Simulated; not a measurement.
## Relaxing random alloy of the zinc-blende GaAs-InAs line, x = 0.125 (64 atoms)

Aim: bring random alloy of the zinc-blende GaAs-InAs line, x = 0.125 (64 atoms) to a nearby minimum of the energy and see what moves.

Method: Kohn-Sham DFT, PBE, PAW (set soft_2), plane waves.

This is a report of a sequence of runs, with most program output left out.

### 1. Set-up

The cell holds 64 atoms: 28 Ga, 32 As and 4 In. Cell: a = 11.610 Å, b = 11.610 Å, c = 11.610 Å, α = 90.0°, β = 90.0°, γ = 90.0°. It derives from GaAs (zinc-blende GaAs-InAs) and InAs, repeated 2×2×2. Zinc-blende GaAs-InAs: 64 atoms, 4 of 32 Ga sites given to In at random, cell and internal coordinates interpolated linearly between the end members (Vegard's rule); not relaxed, displaced by a Gaussian of 0.02 Å. Lattice constants are starting values near those of PBE.

Before any run, some limits are plain. The host structure and its lattice constant were typed by rule, without a check against the phase diagram. Only the Γ point is sampled in the main run, in a cell whose shortest periodic width is 12 Å.

### 2. Single point at the start

A single point comes first, to see the forces before anything moves.

File input.yaml:

```yaml
crystal:
  lattice:
    - [11.61, 0.0, 0.0]
    - [0.0, 11.61, 0.0]
    - [0.0, 0.0, 11.61]
  atoms:
    - { symbol: Ga, position: [0.99928, 0.9999, 0.99632] }
    - { symbol: As, position: [0.12783, 0.12191, 0.12355] }
    - { symbol: In, position: [0.00087, 0.24785, 0.24818] }
    - { symbol: As, position: [0.12343, 0.37595, 0.37895] }
    - { symbol: Ga, position: [0.25007, 0.99807, 0.25093] }
    - { symbol: As, position: [0.37397, 0.12497, 0.37702] }
    - { symbol: Ga, position: [0.24871, 0.25002, 0.99849] }
    - { symbol: As, position: [0.37473, 0.37544, 0.1233] }
[... 52 atom lines left out ...]
    - { symbol: Ga, position: [0.7523, 0.50052, 0.74922] }
    - { symbol: As, position: [0.87589, 0.62643, 0.87609] }
    - { symbol: Ga, position: [0.7475, 0.74942, 0.50062] }
    - { symbol: As, position: [0.87607, 0.87666, 0.62631] }
kpoints:
  mp_grid: { grid: [1, 1, 1] }
hamiltonian:
  xc: pbe
scf:
  occupations: { method: fermi_dirac, width: 0.025 }
output:
  forces: true
```

Started as:

```bash
$ dft run input.yaml --threads 4 --pin off --max-ram 8192MiB --backend cpu --events-out ev --progress --plain --runs-dir out
```

Wall time 23 s (4 threads of Arm Neoverse V2, shared host); peak memory 2.4 GiB.

Numbers from this run:

* free energy: -283725.8037 eV
* free energy per atom: -4433.2157 eV/atom
* SCF cycles: 12
* r.m.s. force component: 0.4304 eV/Å
* longest force: 2.247 eV/Å
* Fermi energy: 7.528 eV

The r.m.s. force component of 0.43 eV/Å sets the starting point.

Length of the force by element:

```
element  coordination  atoms  mean length of the force (eV/Å)  spread   least   most
     As           all     32                            0.763   0.634   0.122   2.25
     Ga           all     28                            0.276   0.139  0.0506  0.730
     In           all      4                            0.566   0.158   0.332  0.758
```

### 3. Cell and atoms relaxed

The cell is relaxed with the atoms, since the starting lattice needn't suit this functional.

input.yaml: that of step 2 with these lines changed.

```diff
@@ -15 +15,5 @@
   forces: true
+relax:
+  f_tol: 0.04
+  max_steps: 150
+  cell: {}
```

It took 2.3 min on 4 threads; peak memory 2.5 GiB; 9.1 min of CPU time.

The steps of the relaxation:

```
step  energy less that of the first step (eV)  largest force component (eV/Å)  pressure (GPa)  volume (Å³)
   1                                   0.0000                          2.2018            1.54      1564.94
   2                                  -1.7066                          0.2197            0.04      1597.44
   3                                  -1.7607                          0.0609           -0.02      1598.66
   4                                  -1.7796                          0.0952           -0.03      1597.65
   5                                  -1.7854                          0.0297            0.00      1597.18
   6                                  -1.7867                          0.0095            0.00      1596.84
  7*                                  -1.7923                          0.0096            0.00      1596.84
```

Relaxation steps marked * repeat the geometry before them on a plane-wave basis chosen anew for their cell, so energy and pressure can jump there.

```
     cell as run  before   after  change
           a (Å)  11.610  11.675  +0.6 %
           b (Å)  11.610  11.730  +1.0 %
           c (Å)  11.610  11.662  +0.5 %
           α (°)   90.00   89.55  -0.5 %
           β (°)   90.00   89.25  -0.8 %
           γ (°)   90.00   90.40  +0.4 %
volume (Å³/atom)   24.45   24.95  +2.0 %
```

The atoms that moved most (Å, as changes of fractional coordinates times the final cell):

```
atom      dx      dy      dz  length
As36  -0.227  -0.061   0.010   0.235
As42  -0.042  -0.225   0.013   0.229
As48   0.080   0.101   0.132   0.184
As38  -0.001  -0.174   0.025   0.176
As14  -0.101  -0.101   0.074   0.161
As44   0.098   0.072   0.084   0.148
As50  -0.088   0.073  -0.080   0.139
As54   0.082   0.087   0.067   0.137
```

The relaxation changed the energy by -28.0 meV/atom, and atoms moved by 0.086 Å r.m.s., 0.23 Å at most.

### 4. Structure statistics after relaxation

Bonds before and after, by the cutoffs listed below:

```
 pair  bonds before  bonds after  mean before (Å)  mean after (Å)  spread before (Å)  spread after (Å)
As-Ga           112          112            2.514           2.515              0.027             0.012
As-In            16           16            2.513           2.651              0.035             0.008
```

Density 5.00 g/cm³, 24.95 Å³ an atom.

Pair distribution functions g(r), in bins of 0.2 Å:

```
r (Å)  total  As-As  As-Ga  As-In  Ga-Ga  Ga-In  In-In
 2.40   0.66   0.00   1.50   0.00   0.00   0.00   0.00
 2.60   5.53   0.00  11.00  11.35   0.00   0.00   0.00
 2.80   0.00   0.00   0.00   0.00   0.00   0.00   0.00
 3.00   0.00   0.00   0.00   0.00   0.00   0.00   0.00
 3.20   0.00   0.00   0.00   0.00   0.00   0.00   0.00
 3.40   0.00   0.00   0.00   0.00   0.00   0.00   0.00
 3.60   0.00   0.00   0.00   0.00   0.00   0.00   0.00
 3.80   0.02   0.08   0.00   0.00   0.00   0.00   0.00
 4.00   1.96   4.32   0.00   0.00   4.39   0.69   0.00
 4.20   4.72   8.44   0.00   0.00   9.75  12.38  18.25
 4.40   0.28   1.11   0.00   0.00   0.00   0.00   0.00
 4.60   0.11   0.00   0.26   0.00   0.00   0.00   0.00
 4.80   4.00   0.00   8.02   7.84   0.00   0.00   0.00
 5.00   0.92   0.00   1.80   2.22   0.00   0.00   0.00
 5.20   0.04   0.00   0.08   0.00   0.00   0.00   0.00
 5.40   0.00   0.00   0.00   0.00   0.00   0.00   0.00
 5.60   0.05   0.19   0.00   0.00   0.00   0.00   0.00
 5.80   1.36   2.49   0.00   0.00   2.87   3.50   0.00
 6.00   0.32   0.77   0.00   0.00   0.55   0.48   0.00
 6.20   0.40   0.03   0.85   0.26   0.00   0.00   0.00
 6.40   2.31   0.00   4.55   5.12   0.00   0.00   0.00
 6.60   0.24   0.00   0.48   0.46   0.00   0.00   0.00
 6.80   0.00   0.00   0.00   0.00   0.00   0.00   0.00
 7.00   1.07   2.65   0.00   0.00   1.78   1.25   0.00
 7.20   3.39   6.01   0.00   0.00   7.25   8.95   3.10
 7.40   0.50   0.64   0.63   0.63   0.15   0.00   0.00
 7.60   2.25   0.00   4.45   4.74   0.00   0.00   0.00
 7.80   0.20   0.00   0.44   0.17   0.00   0.00   0.00
```

Bonds by pair of elements; cutoffs follow the first minimum of g(r), held within bounds set by covalent radii, and pairs that aren't listed don't count as bonded:

```
pair A-B  cutoff (Å)  bonds  mean length (Å)  spread (Å)  shortest (Å)  B about A  A about B
   As-Ga        2.93    112             2.52       0.012          2.48        3.5          4
   As-In        3.08     16             2.65       0.008          2.63        0.5          4
```

How many atoms have how many bonded neighbours:

```
element  mean   4
     As     4  32
     Ga     4  28
     In     4   4
```

Bond angles (no mean is given where the spread exceeds 20°):

```
   angle  count  mean (°)  spread (°)
As-Ga-As    168       110         1.8
Ga-As-Ga    148       110         1.8
Ga-As-In     40       108         1.8
As-In-As     24       109         2.6
In-As-In      4       104         1.9
```

Rings of the network by King's shortest-path rule, up to 12 atoms, one path for each pair of neighbours; H, halogens, alkali and alkaline-earth atoms are left out, and the last column divides by all other atoms, bonded or not:

```
ring size (atoms)  rings  per network atom
                6    128                 2
```

For some of the pairs, g(r) has its first main peak near 4.11 Å (As-As), 2.52 Å (As-Ga), 2.64 Å (As-In), 4.12 Å (Ga-Ga) and 4.17 Å (Ga-In). Counting bonds as in the table, all As atoms have 4, all Ga atoms have 4 and all In atoms have 4 bonded neighbours. The As-Ga-As angle averages 110° with a spread of 1.8°. All rings counted have 6 atoms.

### 5. Single point at the relaxed geometry

One more single point at the end of the walk gives the fuller output and checks the residual forces.

File input.yaml:

```yaml
crystal:
  lattice:
    - [11.67435, -0.04096, 0.07605]
    - [-0.04096, 11.72959, 0.04639]
    - [0.07605, 0.04639, 11.6621]
  atoms:
    - { symbol: Ga, position: [0.00038, 0.99818, 0.99705] }
    - { symbol: As, position: [0.13107, 0.11514, 0.1193] }
    - { symbol: In, position: [0.00378, 0.24913, 0.24937] }
    - { symbol: As, position: [0.12981, 0.38128, 0.38154] }
    [... 54 atom lines left out ...]
    - { symbol: Ga, position: [0.50072, 0.75046, 0.74917] }
    - { symbol: As, position: [0.6237, 0.87336, 0.87596] }
    - { symbol: Ga, position: [0.75268, 0.50523, 0.75122] }
    - { symbol: As, position: [0.87521, 0.62642, 0.8765] }
    - { symbol: Ga, position: [0.75094, 0.75192, 0.50149] }
    - { symbol: As, position: [0.87574, 0.87233, 0.62731] }
kpoints:
  mp_grid: { grid: [1, 1, 1] }
hamiltonian:
  xc: pbe
scf:
  occupations: { method: fermi_dirac, width: 0.025 }
output:
  forces: true
  stress: true
  populations: true
  dos:
    method: { smearing: { sigma: 0.08 } }
    de: 0.05
    projected: { site_lists: { As: [As], Ga: [Ga], In: [In] } }
  eigenvalues: true
  write_density: true
  write_potential: true
  volumetric_format: npy
```

Run time: 30 s. Hardware: 4 threads; peak memory 2.5 GiB; 2 min of CPU time.

Read from the output:

* free energy: -283727.5960 eV
* free energy per atom: -4433.2437 eV/atom
* SCF cycles: 8
* pressure: 0.004549 GPa
* r.m.s. force component: 0.00364 eV/Å
* longest force: 0.01155 eV/Å
* Fermi energy: 7.281 eV
* gap (highest filled to lowest empty level): 0.1538 eV
* levels partly filled by over 2 per cent: 2
* spilling of the projection: 0.001347

Löwdin charges by element (they lack the spilled electrons, 0.019 e an atom on average):

```
element  coordination  atoms  mean charge (e)  spread   least    most
     As           all     32          -0.0581  0.0391  -0.146  -0.026
     Ga           all     28            0.068  0.0026   0.062  0.0719
     In           all      4            0.290  0.0021   0.289   0.294
```

Charge against the make-up of the first shell:

```
Ga neighbours of As  atoms  mean charge (e)
                  2      4            -0.14
                  3      8           -0.086
                  4     20            -0.03
```

Density of states as counts of states in windows of 1 eV (from the Fermi level), total and the larger projections:

```
from (eV)  to (eV)  total  As p  Ga p  Ga s  As s   Ga d  In d
      -18      -15    0.0   0.0   0.0   0.0   0.0    0.0   0.0
      -15      -14  320.0   0.9   0.2   0.1   1.6  277.7  39.4
      -14      -13    0.0   0.0   0.0   0.0   0.0    0.0   0.0
      -13      -12    2.0   0.0   0.0   0.7   1.2    0.0   0.0
      -12      -11   12.0   0.4   2.0   2.2   6.7    0.2   0.0
      -11      -10   41.0   0.8   7.5   3.8  26.3    0.9   0.3
      -10       -9    9.0   0.0   1.8   0.0   6.5    0.2   0.1
       -9       -7    0.0   0.0   0.0   0.0   0.0    0.0   0.0
       -7       -6   24.2  10.2   1.2  11.6   0.3    0.0   0.0
       -6       -5   25.8  10.5   1.8   8.7   2.5    0.1   0.0
       -5       -4    8.8   3.6   0.2   2.9   1.6    0.1   0.0
       -4       -3   38.1  22.2  12.0   1.4   0.8    0.1   0.0
       -3       -2   25.2  15.3   7.6   0.3   0.1    0.0   0.0
       -2       -1   55.0  39.4  13.6   0.0   0.0    0.2   0.0
       -1        0   15.0  10.3   1.7   1.1   0.8    0.1   0.0
        0        1   10.0   2.7   2.1   2.6   1.8    0.0   0.0
        1        2   19.5   4.8   6.3   3.7   1.5    0.0   0.0
        2        3   37.1   9.8  11.1   6.5   4.1    0.0   0.0
        3        4   10.3   2.1   5.3   0.7   0.5    0.0   0.0
        4        5   44.5  13.8  16.3   3.7   1.1    0.0   0.0
```

About 320 of the 896 electrons lie in deeper levels, below the stored range.

The levels nearest the highest filled one (over half full), pooled over k-points and spins:

```
level less the highest filled one (eV)  occupation
                                -0.869           2
                                -0.832           2
                                -0.723           2
                                -0.127           2
                               -0.0245        1.97
                                     0        1.93
                                 0.154       0.104
                                 0.646           0
                                 0.808           0
                                 0.872           0
                                 0.917           0
                                  1.54           0
```

Electrostatic potential energy in the ac plane at fractional y = 0.249, with atoms of In and Ga within 0.2 Å of it. With pseudopotentials it is smooth inside the atoms' cores, unlike the true potential.

Ten even steps from '0' (-29 eV) to '9' (11 eV), each cell a mean:
```
999998433347999999999863333689999
999999765578999999999986556899999
999999998999999999999999889999999
789999999999998767899999999999988
346899999999985101379999999999854
334899999999972000058999999999733
335899999999983000168999999999743
567999999999997533689999999999875
899999999999999888999999999999999
999999887889999999999987667899999
999998643468999999999862002689999
999997433347999999999840000389999
999998433347999999999850000489999
999999765578999999999986335799999
999999998999999999999999888999999
778999999999999888899999999999987
025899999999987434689999999999741
002799999999984333379999999998610
002799999999985333479999999998620
246899999999997545789999999999863
889999999999999988999999999999998
999999887889999999999998888999999
999998643468999999999985445799999
999997433347999999999863333589999
```
Columns run along a (11.7 Å; values clipped at the 3rd and 97th percentile), rows up along c (11.7 Å). Atoms in or near the plane, at fractional coordinates: In at (0.00, 0.25), Ga at (0.25, 0.00), Ga at (0.00, 0.75), Ga at (0.25, 0.50), Ga at (0.50, 0.25), Ga at (0.75, 0.00), In at (0.50, 0.75), In at (0.75, 0.50).

Valence density in the ac plane at fractional y = 0.249, with atoms of In and Ga within 0.2 Å of it. It is the smooth field of the valence electrons, not physical close to the nuclei.

Ten steps, logarithmic in the rise over the least value, from '0' (0 e/Å³) to '9' (30 e/Å³), each cell a mean:
```
000001268621000000000014885100000
000000122211000000000011222100000
000000000000000000000000000000000
111000000000001111100000000000011
531100000000012454310000000000124
973100000000013677520000000000138
862100000000013566410000000000136
221000000000001233210000000000012
000000000000000000000000000000000
000000111100000000000001111100000
000001134311000000000013553100000
000001379731000000000125775310000
000001268631000000000124665210000
000000122211000000000012332100000
000000000000000000000000000000000
111000000000000111100000000000011
542100000000001343210000000000124
764100000000012798310000000000146
763100000000012687310000000000146
331100000000001232110000000000113
000000000000000000000000000000000
000000011100000000000001111000000
000001135311000000000012442100000
000001379731000000000014995200000
```
Columns run along a (11.7 Å), rows up along c (11.7 Å). Atoms in or near the plane, at fractional coordinates: In at (0.00, 0.25), Ga at (0.25, 0.00), Ga at (0.00, 0.75), Ga at (0.25, 0.50), Ga at (0.50, 0.25), Ga at (0.75, 0.00), In at (0.50, 0.75), In at (0.75, 0.50).

Mean Löwdin charges: As -0.06, Ga +0.07, In +0.29 e. Charges this small depend on the projection, at times even in sign. The charge on As changes by +0.055 e for each Ga neighbour that takes the place of another kind, on average. Within 0.4 eV of the Fermi level the largest share is As p (65 % of the projected weight).

Local excerpt of 10 atoms (numbers count through the whole input) about In47, one of the 4 In atoms; x, y, z are measured from there.

```
atom      x      y      z  distance (Å)  bonds  Löwdin charge (e)
In47   0.00   0.00   0.00          0.00      4               0.29
As36  -1.66   1.44  -1.47          2.64      4              -0.14
As38   1.44  -1.67  -1.47          2.65      4              -0.14
As48   1.53   1.54   1.53          2.66      4              -0.09
As42  -1.48  -1.66   1.45          2.66      4              -0.13
In43  -2.92   0.04   2.89          4.10      4               0.29
Ga45   0.06  -2.96   2.90          4.14      4               0.07
 In3   2.94  -0.03  -2.93          4.15      4               0.29
Ga11   2.97   0.01   2.92          4.16      4               0.07
Ga41  -2.94  -2.97  -0.10          4.18      4               0.07
```

The column of bonds counts only the pairs As-Ga within 2.93 Å, As-In within 3.08 Å; other neighbours, such as metal atoms beside each other in a compound, aren't counted, and periodic images can show an atom twice.

### 6. K-mesh 2×2×2

Large cells are often run on few k-points; this run checks whether the reference had enough.

input.yaml: that of step 5 with these lines changed.

```diff
@@ -8,3 +8,3 @@
 kpoints:
-  mp_grid: { grid: [1, 1, 1] }
+  mp_grid: { grid: [2, 2, 2] }
 hamiltonian:
@@ -22,4 +22 @@
   eigenvalues: true
-  write_density: true
-  write_potential: true
-  volumetric_format: npy
```

Run time: 6 min. Hardware: 4 threads; peak memory 6.4 GiB; 23 min of CPU time.

The program notes that it cut back its work space to fit the memory limit.

Geometry and reference: those of the single point at the relaxed geometry.

Forces differ from those of the single point at the relaxed geometry by 86 meV/Å r.m.s.; the energy by -84 meV/atom, the pressure by -1.2 GPa and the gap by +0.033 eV. It took 6 min and 9 cycles; the reference's time can't be set against it, since the two runs asked for unlike analyses.

(Part 1 of 2 ends here.)

[Logs are printed without paths, hosts, clocks, repeated set-up lines and the standing remarks that a program may print on its own settings, such as how far it seeks lower states.]

[Hosts, paths, dates, database ids (printed as entryN), source tags and the programs' standing remarks are cut or masked in the printed files.]
